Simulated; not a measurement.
## Quasiparticle gap of GeH (hydrogen-terminated (111) film, 2 layers)

Aim: the quasiparticle gap of GeH (hydrogen-terminated (111) film, 2 layers), starting from PBEsol.

Program: an electronic-structure code. Level of theory: PBEsol, then G0W0 on it, plane waves, PAW. Results are calculated unless marked as measured.

### Step 1. Set-up

The cell holds 4 atoms: 2 Ge and 2 H. Cell: a = 4.001 Å, b = 4.001 Å, c = 35.000 Å, α = 90.0°, β = 90.0°, γ = 60.0°. It derives from Ge. Vacuum lies along c.

The start is a generated structure, not a measured one. The Coulomb interaction is cut off across the vacuum.

### Step 2. Relaxation

Gaps follow bond lengths, so the structure is brought to rest first.

This step: DFT, PBEsol, plane waves, PAW; PAW set soft_1.

Input file input.yaml:

```yaml
crystal:
  lattice:
    - [4.000810168, 0.0, 0.0]
    - [2.000405084, 3.4648032412, 0.0]
    - [0.0, 0.0, 35.0]
  atoms:
    - { symbol: Ge, position: [0.666666667, 0.666666667, 0.4883334009] }
    - { symbol: Ge, position: [0.0, 1.0, 0.5116665991] }
    - { symbol: H, position: [0.666666667, 0.666666667, 0.4440476866] }
    - { symbol: H, position: [0.0, 1.0, 0.5559523134] }
  periodic: [true, true, false]
kpoints:
  mp_grid: { grid: [6, 6, 1] }
hamiltonian:
  xc: pbesol
  pseudopotentials: { kind: paw, paw: { folder: soft_1 }, xc_functional: pbe }
scf:
  occupations: { method: fermi_dirac, width: 0.02 }
relax:
  f_tol: 0.02
  max_steps: 100
```

Started as:

```sh
dft run input.yaml --threads 3 --pin off --max-ram 92160MiB --backend cuda --events-out ev --progress --plain --runs-dir out --devices 1 --max-vram 13GiB
```

Numbers of over 12 decimals in the logs are rounded to 6 here.

What it wrote:

```text
GPUs: using 1 of 1 available (devices: 1).
Engine: dft, x86_64-unknown-linux-gnu
Pseudopotentials: kind: paw
Pseudopotential: Ge, paw, valence charge 14, recommended cutoff 420 eV (normal), soft_1/Ge.paw
Pseudopotential: H, paw, valence charge 1, recommended cutoff 420 eV (normal), soft_1/H.paw
Functional definition: PBEsol
  exchange = pbesol_x
  correlation = pbesol_c
device memory: the entry about to start is reckoned to put 3.0 GiB on a device that reports 33.0 GiB free (of which the cap on the GPU budget leaves the run 13.0 GiB)
GPU FFT provider: cuFFT
GPU libraries: cuBLAS 13.8.2, cuFFT 12.4.0, cuSOLVER 12.3.4
Crystal: 4 atoms, lattice volume = 485.171 Å³
Basis set: ecut = 420 eV, 9549 PW (Γ), exchange–correlation on 54×54×480 points (8 copies of the dense FFT grid, shifted against one another)
Bands: 19, of which v1, the nominal top of the filled ones, is band 15 counted from 1 (14 counted from 0)
Symmetry: 12 space group operations
Space group: P-3m1 (ITA 164), of the structure as read, at distance tolerance 7.9e-5 Å
k-points: 7 of 36
Non-local potential: Ge, projectors of the file, l = 0: 2, l = 1: 2, l = 2: 3, l = 3: 1
Non-local potential: H, projectors of the file, l = 0: 2, l = 1: 1
PAW form: soft (Blöchl's): semilocal exchange-correlation on the pseudo side does not see the compensation charge
PAW frozen core: Ge, regenerated for the run's functional, and the local potential with it (the file was generated under x = pbe(κ = 0.804, μ = 0.219515), c = pbe(β = 0.066725))
PAW one-centre angular grid: Ge, 590 points (default); XC on 64 Gauss nodes
PAW one-centre angular grid: H, 110 points (default); XC on 64 Gauss nodes
Initial density: superposition of atomic densities (neutral atoms: chi_scale 0, normalization atom)
Initial wavefunctions: pseudopotential atomic-orbital guess
GPU buffer pool allocated for 174960 grid points (all kernels)
GPU transforms: local potential and band sums: pruned to the plane-wave sphere, on 27×27×240
Functional: x = pbesol(κ = 0.804, μ = 0.123457), c = pbesol(β = 0.046)
SCF iter   1: F=—  HF=-8538.265643 eV  |F-HF|=—  |Δ(HF+E_count)|=         —  Δρ=1.97e-2  dr2=1.64e0  ethr=3.10e-3  ⟨swp⟩=9.6  Hψ=844  notcnv=0
preconditioner: auto → Resta (q_TF=auto, 1.716 Å⁻¹)  ε∞=1.3  [insulator: Δε(μ)=1.331 eV  Ē_g=9.534 eV  σ=0.020 eV  W_gap=1.00  n_scr=18 (ndim 8)  ℏωp=5.3 eV  f_vac=0.811  D(μ)=0.00/eV (n_scr^D=0)  ε∞_Penn≈1.3  vacuum switching on, ρ_ref=6.6e-3 e/Å³]
SCF iter   2: F=—  HF=-8537.844312 eV  |F-HF|=—  |Δ(HF+E_count)|=   4.21e-1  Δρ=8.35e-3  dr2=2.99e-1  ethr=3.10e-3  ⟨swp⟩=3.1  Hψ=259  notcnv=0
SCF iter   3: F=—  HF=-8537.765182 eV  |F-HF|=—  |Δ(HF+E_count)|=   7.91e-2  Δρ=8.99e-4  dr2=2.24e-3  ethr=9.97e-4  ⟨swp⟩=4.0  Hψ=263  notcnv=0
SCF iter   4: F=—  HF=-8537.764829 eV  |F-HF|=—  |Δ(HF+E_count)|=   3.52e-4  Δρ=2.64e-4  dr2=2.13e-4  ethr=7.46e-6  ⟨swp⟩=4.0  Hψ=335  notcnv=0
SCF iter   5: F=—  HF=-8537.764984 eV  |F-HF|=—  |Δ(HF+E_count)|=   1.54e-4  Δρ=4.53e-5  dr2=7.22e-6  ethr=7.09e-7  ⟨swp⟩=2.3  Hψ=180  notcnv=0
SCF iter   6: F=-8537.764995 eV  HF=-8537.764995 eV  |F-HF|=6.57e-8  |Δ(HF+E_count)|=   1.15e-5  Δρ=8.72e-6  dr2=3.15e-7  ethr=2.41e-8  ⟨swp⟩=5.9  Hψ=533  notcnv=0
SCF 1 converged in 6 iterations: F = -8537.764995 eV  dr2 = 3.15e-7
  greatest PAW one-centre occupation: 0.998 electrons in one spin orbital (limit 2), on the Ge atom at site 1 (counted from 0), in its partial waves of l = 2
relax step   1: F+E_penalty+E_count = -8537.76499534 eV  Δ(F+E_penalty+E_count) = +0.000e0 eV  max|allowed force component| = 4.668e-1 eV/Å  Δτ_max = 0.0000 Å  (6 SCF iters, dr2 threshold 1.00e-5 eV, accepted)
[...]
relax step   2: F+E_penalty+E_count = -8537.77938256 eV  Δ(F+E_penalty+E_count) = -1.439e-2 eV  max|allowed force component| = 2.858e-1 eV/Å  Δτ_max = 0.0673 Å  (4 SCF iters, dr2 threshold 1.36e-5 eV, accepted)
[...]
relax step   3: F+E_penalty+E_count = -8537.78716735 eV  Δ(F+E_penalty+E_count) = -7.785e-3 eV  max|allowed force component| = 1.556e-2 eV/Å  Δτ_max = 0.0242 Å  (4 SCF iters, dr2 threshold 5.11e-6 eV, accepted)
[...]
relax step   4: F+E_penalty+E_count = -8537.78716819 eV  Δ(F+E_penalty+E_count) = -8.399e-7 eV  max|allowed force component| = 1.539e-2 eV/Å  Δτ_max = 0.0000 Å  (3 SCF iters, accepted)
SCF converged after 3 iterations
Free energy (F): -8537.787168 eV
Harris-Foulkes:  -8537.787168 eV  (|F-HF|=5.03e-8)
Internal energy: -8537.787168 eV  (E = F + TS)
E sigma→0 (E₀):  -8537.787168 eV
Fermi energy:    -4.224263 eV
--- Per-component energies (eV) ---
  E_band       = -672.780669
  E_kinetic    = 211.133245
  E_local      = -50930.435333  (includes V_loc(G=0)·N_el)
  E_nonlocal   = 442.089617
  E_hartree    = 25172.385016
  E_xc         = -158.337341
  E_vxc        = -151.334991  (∫ρ·V_xc dr)
  E_paw        = -3948.243452  (= ΣΔE_a)
  E_vpaw       = -588.987649  (= ΣTr[D̂ρ^β])
  E_aug_tail   = -0.001782  (compensation charges beyond the density's cutoff)
  E_ewald      = 20671.786986
  E_core_change = 1.835876  (= ΣΔE_core)
  E_smearing   = -0.000000  (= −TS)
  E_closure    = -0.000000  (closes the sum)
  Σ components = -8537.787168   (vs F -8537.787168, Δ=0.00e0)
--- Forces (eV/Å), atoms counted from 1 ---
  atom   1  Ge     0.00000000     0.00000000    -0.01539074
  atom   2  Ge     0.00000000    -0.00000000     0.01539074
  atom   3  H      0.00000000    -0.00000000     0.00606302
  atom   4  H     -0.00000000     0.00000000    -0.00606302
  max |Σ_I F_I| component: 2.02e-18 eV/Å
--- Relaxed structure (4 steps of the walk, 4 accepted, 0 SCFs on fresh bases) ---
  F+E_penalty+E_count = -8537.78716819 eV   max|allowed force component| = 1.539e-2 eV/Å
  cell:  # Å, volume = 485.1707 Å³
    - [4.000810, 0.0, 0.0]
    - [2.000405, 3.464803, 0.0]
    - [0.0, 0.0, 35.0]
  atoms:
    - { symbol: Ge, position: [0.666667, 0.666667, 0.489465] }
    - { symbol: Ge, position: [0.0, 1.0, 0.510535] }
    - { symbol: H, position: [0.666667, 0.666667, 0.445279] }
    - { symbol: H, position: [0.0, 1.0, 0.554721] }
```

It took 13 s on 1 × NVIDIA H100 80GB HBM3 (shared by 6 runs) with 3 threads of AMD EPYC 7R13 (Zen 3), shared host; peak memory 0.98 GiB.

Step by step:

```tsv
step	energy less that of the first step (eV)	largest force component (eV/Å)
1	0.0000	0.4668
2	-0.0144	0.2858
3	-0.0222	0.0156
4	-0.0222	0.0154
```

Forces are held to the 12 operations that the run works with; a distortion that breaks them can't arise in this run.

The atoms that moved most (Å):

```tsv
atom	dx	dy	dz	length
H3	0.000	0.000	0.043	0.043
H4	0.000	0.000	-0.043	0.043
Ge1	0.000	0.000	0.040	0.040
Ge2	0.000	0.000	-0.040	0.040
```

The relaxed structure:

```xyz
4
Lattice="4.0008 0.0000 0.0000 2.0004 3.4648 0.0000 0.0000 0.0000 35.0000" Properties=species:S:1:pos:R:3
Ge    4.0008    2.3099   17.1313
Ge    2.0004    3.4648   17.8687
H     4.0008    2.3099   15.5848
H     2.0004    3.4648   19.4152
```

### Step 3. Bands along the symmetry lines

The cheap functional maps the bands first; the places of the edges decide which points the dearer methods must see.

The cell differs from the one that the last finished run ended in (c 35.000 → 30.900 Å).

Input file input.yaml:

```yaml
crystal:
  lattice:
    - [4.000810168, 0.0, 0.0]
    - [2.000405084, 3.4648032412, 0.0]
    - [0.0, 0.0, 30.9]
  atoms:
    - { symbol: Ge, position: [0.6666666667, 0.6666666667, 0.4880669943] }
    - { symbol: Ge, position: [0.0, 1.0, 0.5119330057] }
    - { symbol: H, position: [0.6666666667, 0.6666666667, 0.4380182977] }
    - { symbol: H, position: [0.0, 1.0, 0.5619817023] }
  periodic: [true, true, false]
kpoints:
  mp_grid: { grid: [6, 6, 1] }
  band_path:
    path:
      - [0, 0, 0]
      - [0.5, 0, 0]
      - [0.6666666666667, 0.3333333333333, 0]
      - [0, 0, 0]
    npoints: 10
hamiltonian:
  xc: pbesol
  pseudopotentials: { kind: paw, paw: { folder: soft_1 }, xc_functional: pbe }
scf:
  occupations: { method: fermi_dirac, width: 0.02 }
  n_extra_bands: 5
output:
  eigenvalues: true
  forces: true
  stress: true
  write_density: true
  write_potential: true
  elf: true
  volumetric_format: npy
```

What it wrote:

```text
[...]
GPUs: using 1 of 1 available (devices: 1).
[...]
GPU FFT provider: cuFFT
GPU libraries: cuBLAS 13.8.2, cuFFT 12.4.0, cuSOLVER 12.3.4
Crystal: 4 atoms, lattice volume = 428.336 Å³
Basis set: ecut = 420 eV, 8419 PW (Γ), exchange–correlation on 54×54×432 points (8 copies of the dense FFT grid, shifted against one another)
Bands: 20, of which v1, the nominal top of the filled ones, is band 15 counted from 1 (14 counted from 0)
Symmetry: 12 space group operations
[...]
k-points: 7 of 36
[...]
GPU buffer pool allocated for 157464 grid points (all kernels)
[...]
SCF iter   1: F=—  HF=-8538.304956 eV  |F-HF|=—  |Δ(HF+E_count)|=         —  Δρ=2.13e-2  dr2=1.69e0  ethr=3.10e-3  ⟨swp⟩=10.4  Hψ=939  notcnv=0
[...]
SCF iter   8: F=-8537.787190 eV  HF=-8537.787190 eV  |F-HF|=8.40e-10  |Δ(HF+E_count)|=   2.04e-8  Δρ=1.13e-6  dr2=5.44e-9  ethr=3.33e-10  ⟨swp⟩=22.6  Hψ=1356  notcnv=0
SCF 1 converged in 8 iterations: F = -8537.787190 eV  dr2 = 5.44e-9
[...]
NSCF: frozen V_eff on 31 k-points, pencils in batches of 32, up to order 88
WARN: The output density's exchange-correlation potential varies sharply where the density is thin. Do not read a vacuum level from v_tot or v_xc, or from such a field of the output density. On a cell that repeats whose density bears no net charge and no dipole along the vacuum's axis use v_es (v_loc + v_h of the components); under efield.dipole_correction with no amplitude use v_es + v_field, which holds any externa [...]
SCF converged after 8 iterations
Free energy (F): -8537.787190 eV
[...]
Internal energy: -8537.787190 eV  (E = F + TS)
E sigma→0 (E₀):  -8537.787190 eV
Fermi energy:    -4.223704 eV
[...]
--- Forces (eV/Å), atoms counted from 1 ---
  atom   1  Ge    -0.00000000     0.00000000    -0.01540503
  atom   2  Ge    -0.00000000    -0.00000000     0.01540503
  atom   3  H      0.00000000    -0.00000000     0.00607236
  atom   4  H     -0.00000000     0.00000000    -0.00607236
  max |Σ_I F_I| component: 9.04e-18 eV/Å
--- 2D stress c σ (N/m, compression-positive) ---
        0.160854       0.000000       0.000000
       -0.000000       0.160854       0.000000
        0.000000       0.000000       0.000000
  P = ½ c Tr σ = 0.1609 N/m
--- Band table (eV; the first three rows and the last of 7) ---
  k-point 0: bands = [... 11 lower, -11.1229, -7.3154, -4.8437, -4.8437, -3.6175, -1.0620 (-1.0620°), -0.6768, -0.6768, ... 1 higher]
  k-point 1: bands = [... 11 lower, -11.1517, -7.3462, -6.9017, -5.3885, -2.3453, -0.8017 (-0.8017°), -0.6460 (-0.6460°), 0.1668, ... 1 higher]
  k-point 2: bands = [... 11 lower, -11.7164, -8.3877, -7.4687, -6.1363, -2.7713, -0.6517, -0.2290 (-0.2290°), 0.8173, ... 1 higher]
  k-point 6: bands = [... 11 lower, -13.3432, -8.2613, -7.9295, -7.9295, -0.6259, -0.2737, -0.2737, 2.1413, ... 1 higher]
  ° read free of the cell's end (the report's vacuum.weakly_bound_levels)
```

Elapsed: 12 s, on 1 × NVIDIA H100 80GB HBM3 (shared by 6 runs) with 3 threads; peak memory 1 GiB; 5.6 s of CPU time.

In the SCF lines HF is the Harris–Foulkes energy and dr2 the Hartree energy of the density residual, in eV; the loop may stop once dr2 is under the threshold and the program's other checks hold. Hψ counts applications of the Hamiltonian.

Numbers from this step:

| Property | Result |
| --- | --- |
| filled bands | 15 |
| gap | 1.226 eV |
| valence top at | Γ |
| conduction bottom at | Γ |
| least direct gap | 1.226 eV |
| cell height | 30.9 Å |
| thickness between outer atoms | 3.830 Å |
| ionisation potential (top face) | 4.844 eV |
| electron affinity (top face) | 3.617 eV |

The gap is direct, at Γ.

The electronic bands at the labelled points (eV, zero at the top of the highest nominally filled band):

```tsv
point	band 12	band 13	band 14	band 15	band 16	band 17	band 18	band 19
Γ	-6.28	-2.47	0.00	0.00	1.23	3.78	4.17	4.17
halfway	-6.47	-3.03	-2.52	-0.96	2.29	4.32	4.48	5.54
M	-7.77	-3.71	-2.81	-1.58	1.95	3.71	4.69	6.65
halfway	-7.91	-3.58	-2.87	-2.56	3.66	3.89	4.86	5.29
K	-8.50	-3.42	-3.09	-3.09	4.22	4.57	4.57	6.99
halfway	-6.60	-3.14	-2.63	-1.66	3.80	3.86	4.46	5.34
Γ	-6.28	-2.47	0.00	0.00	1.23	3.78	4.17	4.17
```

The electronic bands as a text plot (rows in eV, shown from -8.0 to 4.4 only):

```
    4.2 |+++++++++++++++            ++++++++++++++++  +++++++++++
    3.7 |+++++          ++++++++++++                +++++++++++++
    3.1 |                         +                      ++
    2.6 |     ++++              ++                         ++
    2.1 |   ++    ++++++++++++++
    1.6 | ++                                                 +++
    1.1 |+                                                      +
    0.5 |
    0.0 |***                                                 ****
   -0.5 | ********                                       *******
   -1.0 |   **    ****                                ***
   -1.5 |             *********                     **     **
   -2.0 |     **               ***                **     **
   -2.6 |***********************  ***        ********************
   -3.1 |         **            ******************  **
   -3.6 |           *************************  *****
   -4.1 |
   -4.6 |
   -5.2 |
   -5.7 |
   -6.2 |*********                                    ***********
   -6.7 |         ****                            ****
   -7.2 |             ****                     ***
   -7.7 |                 ***********        **
         Γ                   M           K                      Γ
```

Electrostatic potential energy in the ca plane at fractional y = 0.000, with atoms of Ge and H within 0.2 Å of it. With pseudopotentials it is smooth inside the atoms' cores, unlike the true potential.

Ten even steps from '0' (-24 eV) to '9' (0 eV), each cell a mean:
```
99999999999999999999999720000321799999999999
99999999999999999999999851002678999999999999
99999999999999999999999876446899999999999999
99999999999999999999999877788999999999999999
99999999999999999999998777889999999999999999
99999999999999999999998777889999999999999999
99999999999999999999998877889999999999999999
99999999999999999999999887668899999999999999
99999999999999999999999863114789999999999999
99999999999999999999999730000555899999999999
99999999999999999999999710000200599999999999
```
Columns run along c (16.0 Å, from fractional 0.20 to 0.72 of the cell; values clipped at the 3rd and 97th percentile), rows up along a (4.0 Å). Atoms in or near the plane, at fractional coordinates: Ge at (0.51, 0.00), H at (0.56, 0.00).

Valence density in the ca plane at fractional y = 0.000, with atoms of Ge and H within 0.2 Å of it. It is the smooth field of the valence electrons, not physical close to the nuclei.

Ten steps, logarithmic in the rise over the least value, from '0' (0 e/Å³) to '9' (32 e/Å³), each cell a mean:
```
00000000000000000000000025884222100000000000
00000000000000000000000012432111000000000000
00000000000000000000000011111000000000000000
00000000000000000000000011100000000000000000
00000000000000000000000011100000000000000000
00000000000000000000000011000000000000000000
00000000000000000000000011100000000000000000
00000000000000000000000011110000000000000000
00000000000000000000000012221110000000000000
00000000000000000000000014663221000000000000
00000000000000000000000026995233100000000000
```
Columns run along c (16.0 Å, from fractional 0.20 to 0.72 of the cell), rows up along a (4.0 Å). Atoms in or near the plane, at fractional coordinates: Ge at (0.51, 0.00), H at (0.56, 0.00).

(Continued in part 2 of 2.)

[Paths, hosts, dates, memory and timing lines, banners, echoed tables and standing remarks are left out of the program output.]

[Logs are printed without paths, hosts, clocks, repeated set-up lines and the standing remarks that a program may print on its own settings, such as how far it seeks lower states.]

[Runs of the session that timed out or met a known fault of the program may be left out.]

[Cells called generated may have been cut or substituted from an entry of the Crystallography Open Database or the Materials Project.]

[Hosts, paths, dates, database ids (printed as entryN), source tags and the programs' standing remarks are cut or masked in the printed files.]
